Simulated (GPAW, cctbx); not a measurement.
# How far are the atoms of CuPb2SO2 from free atoms?

Question: by how much does bonding change the X-ray structure factors of CuPb2SO2, how firmly does DFT give the change, and what does a routine refinement make of it?

The cell comes from substitution in a known structure type and wasn't matched to any measured phase. All numbers below are calculated.

## Step 1: Find the equilibrium geometry

The density hangs on the geometry, so cell and atoms are relaxed first, with the symmetry held. The cutoff is set higher than for the density because stress converges slowly with plane waves.

Settings: GPAW 26.7.0, PBE, 900 eV, 4×4×2 k-points (along the axes of the calculation cell), Fermi–Dirac width 0.05 eV, BFGS to 0.03 eV/Å.

```text
cell
1.0
     4.004000000    0.000000000    0.000000000
     0.000000000    4.004000000    0.000000000
     0.000000000    0.000000000    7.714000000
Pb Cu S O
2 1 1 2
Direct
0.500000000 0.500000000 0.283100000
0.500000000 0.500000000 0.716900000
0.000000000 0.000000000 0.500000000
0.000000000 0.000000000 0.000000000
0.500000000 0.000000000 0.500000000
0.000000000 0.500000000 0.500000000
```

```console
$ OMP_NUM_THREADS=1 mpirun -n 4 gpaw python run.py > gpaw.log
```

```text
BFGS:    0      -28.801377        1.061947
BFGS:    1      -28.841090        0.976414
BFGS:    2      -29.150041        0.920601
BFGS:    3      -29.309562        0.919958
...
BFGS:   11      -29.524721        0.183840
BFGS:   12      -29.528685        0.059128
BFGS:   13      -29.529116        0.009447
cell  3.9343 3.9343 6.8518  90.00 90.00 90.00
volume 106.055 A^3, largest force 0.011 eV/A, largest stress 0.05 GPa
```

The cell moved far, while the k-mesh and basis were chosen for the start, so the final shape may be somewhat biased.

After 13 steps the volume has changed by -14.2 % and the energy by -0.728 eV; the largest stress left is 0.05 GPa. It took 9.6 min on 4 cores of Intel(R) Xeon(R) Platinum 8259CL CPU @ 2.50GHz (Skylake/Cascade Lake) (shared host), peak memory 1.5 GiB.

Relaxed structure: P4/mmm (no. 123), a = 3.9343 Å, b = 3.9343 Å, c = 6.8518 Å, α = 90.00°, β = 90.00°, γ = 90.00°.

| atom | mult. | x | y | z |
| --- | --- | --- | --- | --- |
| Pb1 | 2 | 1/2 | 1/2 | 0.2432 |
| Cu1 | 1 | 0 | 0 | 1/2 |
| S1 | 1 | 0 | 0 | 0 |
| O1 | 2 | 1/2 | 0 | 1/2 |

## Step 2: Density and charge transfer

X-rays see the whole electron density, so the PAW density is rebuilt with its core regions. Subtracting spherical free atoms from the same code cancels the cores and leaves the deformation density Δρ, the part due to bonding.

Settings: PBE, 550 eV, 5×5×3 k-points (along the axes of the calculation cell), Fermi–Dirac width 0.05 eV; primitive cell of 6 atoms.

```console
$ OMP_NUM_THREADS=1 mpirun -n 4 gpaw python run.py > gpaw.log
```

```text
|iter:   1|       0s |  -35.041809 | +0.08 |       |
|iter:   2|       2s |  -32.494502 | -1.17 | -0.98 |
|iter:   3|       3s |  -29.622428 | -1.04 | -1.07 |
...
|iter:   9|      13s |  -29.106622c| -5.68 | -3.30 |
|iter:  10|      14s |  -29.106617c| -6.88 | -4.14c|
|iter:  11|      16s |  -29.106615c| -8.16c| -4.69c|
```

```text
grid (48, 48, 80)  electrons 225.000  moved by bonding 1.504 e
deformation density beyond 0.5 A of the nuclei: max 0.202, min -0.574 e/A^3
atom        x       y       z   Voronoi charge  moment
Pb1    0.5000  0.5000  0.2432      0.386       0.00
Pb2    0.5000  0.5000  0.7568      0.386       0.00
Cu3    0.0000  0.0000  0.5000      0.396       0.00
S 4    0.0000  0.0000  0.0000     -0.404       0.00
O 5    0.5000  0.0000  0.5000     -0.381       0.00
O 6    0.0000  0.5000  0.5000     -0.381       0.00
mean inner potential of superposed free atoms 18.610 V
total magnetic moment 0.000 muB
```

Deformation density in a plane through the shortest contact of the Cu atom at the origin, in 0.01 e/Å³ (clipped at ±99); x from -1.6 to 3.6 Å, y from 2.4 down to -2.4 Å:

```text
 -2  -1   4   9   3   .  11   6   0  -2  -2  -2  -2   1   7  10
 -3   0   8  19   .   .  21   9   1  -2  -4  -4  -2   3  11   .
 -2  -1   5  11   .   .  12   7   0  -2  -3  -3  -2   2   8  10
  0  -1   0   5   9  10   7   1   0  -1   1   0  -1   0   3   8
  7   2  -1  -4  -9 -11  -5  -2   1   6   9   8   4   0  -2  -6
 11   8  -1 -10 -16   .  -7  -5   7  10   .  14   9   4  -9  -2
  .  10  -2 -51   .   . -88 -11  10  -3   .   .   9   7 -23   .
 11   8  -1 -10 -16   .  -7  -5   7  10   .  14   9   4  -9  -2
  7   2  -1  -4  -9 -11  -5  -2   1   6   9   8   4   0  -2  -6
  0  -1   0   5   9  10   7   1   0  -1   1   0  -1   0   3   8
 -2  -1   5  11   .   .  12   7   0  -2  -3  -3  -2   2   8  10
 -3   0   8  19   .   .  21   9   1  -2  -4  -4  -2   3  11   .
 -2  -1   4   9   3   .  11   6   0  -2  -2  -2  -2   1   7  10
```

Atoms in or within 0.15 Å of the plane: Cu (0.0, 0.0), O (2.0, 0.0), O (0.0, 2.0), O (0.0, -2.0) Å. Dots mark points within about 0.45 Å of a nucleus; large values next to them are atomic features.

S gains most (-0.40 e) and Cu loses most (+0.40 e), which isn't the order of electronegativity: valence and coordination count too, and Voronoi cells cut space at the midplane whatever the atoms' sizes. Such charges fall far short of formal ones, since overlapping free atoms already put density on their neighbours. Along the shortest contact from the Cu atom at the map's origin, Cu–O at 1.97 Å, Δρ is +0.03 e/Å³ at the midpoint and highest, +0.11, 1.31 Å from Cu (points within 0.5 Å of a nucleus left out): little sits at the middle, as in a polar contact, whose build-up shifts to the more electronegative atom. At the midpoints of other shortest contacts it is -0.01 (Pb–O, 2.64 Å), -0.01 (O–O, 2.78 Å), +0.01 (Pb–S, 3.24 Å) and -0.02 (Pb–Cu, 3.29 Å) e/Å³. Point values carry grid noise of about 0.01 e/Å³. The run needed 11 iterations, 34 s.

## Step 3: Structure factors

The Fourier components of Δρ, added to those of the free atoms, give the static X-ray structure factors; the Mott–Bethe relation turns them into the Fourier components V of the potential that fast electrons feel.

```text
static structure factors of the conventional cell: F in electrons, V (Mott-Bethe) in volts
   h  k  l      d  |F| table  |F| free   |F| DFT   change   |V| free  |V| DFT  change %
   0  0  1  6.8518    21.288    21.240    21.273    0.033     1.470    1.403     -4.5
   1  0  0  3.9343   111.516   111.443   111.248   -0.195     5.055    5.186      2.6
   0  0  2  3.4259    96.108    96.154    95.364   -0.790     3.166    3.567     12.7
   1  0  1  3.4118    19.136    19.033    18.682   -0.350     0.505    0.681     34.9
   1  1  0  2.7820   166.413   166.309   165.671   -0.638     8.928    9.141      2.4
   1  0  2  2.5837   174.672   174.487   174.368   -0.119     9.782    9.817      0.4
   1  1  1  2.5776     4.970     5.053     5.830    0.776     1.431    1.208    -15.6
   0  0  3  2.2839    40.290    40.036    40.307    0.271     2.259    2.198     -2.7
   1  1  2  2.1596   110.976   111.020   111.680    0.660     4.712    4.579     -2.8
   1  0  3  1.9752     5.044     5.225     5.420    0.195     0.477    0.444     -6.9
   2  0  0  1.9671   171.268   171.044   171.263    0.219     9.024    8.987     -0.4
   2  0  1  1.8908    15.175    14.954    15.181    0.227     1.083    1.048     -3.2
   1  1  3  1.7652    18.704    18.568    18.431   -0.137     0.069    0.051    -26.7
   2  1  0  1.7595    96.044    96.157    96.319    0.162     3.056    3.035     -0.7
```

The largest X-ray change is -0.79 e on 002, 0.8 % of |F|. For electrons V goes as (Z − F)/g², so a change of F counts against Z − F, which is small at low angle and wherever the atoms' terms cancel: |V| of 101 moves by +34.9 % (0.51 to 0.68 V) against -1.8 % in |F|. The tabulated Hartree–Fock atoms differ from the free DFT atoms by up to 0.25 e, so the choice of reference atom matters too.

## Step 4: The functional ladder

The same geometry is run with other functionals, to see whether the bonding signal is larger than the spread between approximations. Free atoms are LDA for LDA and PBE otherwise; meta-GGAs and hybrids keep PBE cores. Any other changed setting is in the row's label.

```
 run  ΔF 002 (e)  ΔF 111 (e)  ΔF 112 (e)  q(S) (e)  moved (e)  time
 PBE      -0.790      +0.776      +0.660    -0.404      1.504  34 s
 LDA      -0.741      +0.732      +0.620    -0.374      1.422  32 s
SCAN      -0.842      +0.825      +0.695    -0.426      1.640  74 s
```

At the base's settings ΔF(002) spans -0.842 to -0.741 e, a spread of 13 % of the PBE value; over the three listed reflections the spread is at most 13 %, so sign and size hold across the functionals. Times are from shared hosts.

## Step 5: Refining ordinary atoms against data with bonding

Routine crystallography fits spherical atoms. To see the bias, intensities are simulated from tabulated atoms plus the DFT change ΔF, so that bonding alone can misfit (4878 reflections of the full sphere, merged to the counts below, to 0.45 Å, 0.5 % proportional noise plus counting noise, assumed isotropic U as listed, Δρ smeared by the mean U) and refined with cctbx over different ranges.

```csv
range,data,R1,GooF,U Pb1 (true 0.0053),U Cu1 (true 0.0079),U S1 (true 0.0096),U O1 (true 0.0115),largest shift (Å),"Δρ max, min (e/Å³)"
all data,419,0.0028,1.03,0.0053,0.0079,0.0096,0.0114,0.0001,"0.52, -0.60"
"low resolution, d > 0.84",83,0.0026,1.31,0.0053,0.0079,0.0097,0.0115,0.0000,"0.18, -0.20"
"high order, d < 0.75",311,0.0031,0.94,0.0053,0.0079,0.0096,0.0115,0.0001,"0.40, -0.37"
"occupancies free, d > 0.7",128,0.0023,1.18,0.0053,0.0078,0.0096,0.0124,0.0001,"0.18, -0.31"
```

With all data GooF is 1.03, diluted by the many high-angle data; the misfit shows at low resolution; the top residual peak lies 1.05 Å from S and 2.38 Å from Cu. No U is off by more than 3 s.u. at low resolution. With Pb1 held at 1 and the scale free, the other occupancies refine to Cu1 0.997(0.002), S1 0.999(0.005) and O1 1.021(0.007), within three s.u. of full.

## Step 6: Answer

Bonding moves 1.50 e in the primitive cell of CuPb2SO2 and changes the structure factors of the conventional cell in the table above by at most 0.79 e (002, 0.8 %), and among reflections above 2 % of the strongest by up to 15.4 % (111). The shortest bond, Cu–O, has Δρ = +0.03 e/Å³ at its midpoint, low for a shared bond; with the charge transfer this is a polar contact. At the base's settings ΔF(002) spans -0.842 to -0.741 e, a spread of 13 % of the PBE value; over the three listed reflections the spread is at most 13 %, so sign and size hold across the functionals. With all data GooF is 1.03, diluted by the many high-angle data. Limits: static density, frozen cores, no spin–orbit coupling; no Hubbard U on Cu.

[Outputs are excerpts: Python notices, other lines and further rows are left out; steps that failed or that the build refused (PBEsol, TPSS) are not shown.]

[Logs are printed without paths, hosts, clocks, repeated set-up lines and the standing remarks that a program may print on its own settings, such as how far it seeks lower states.]
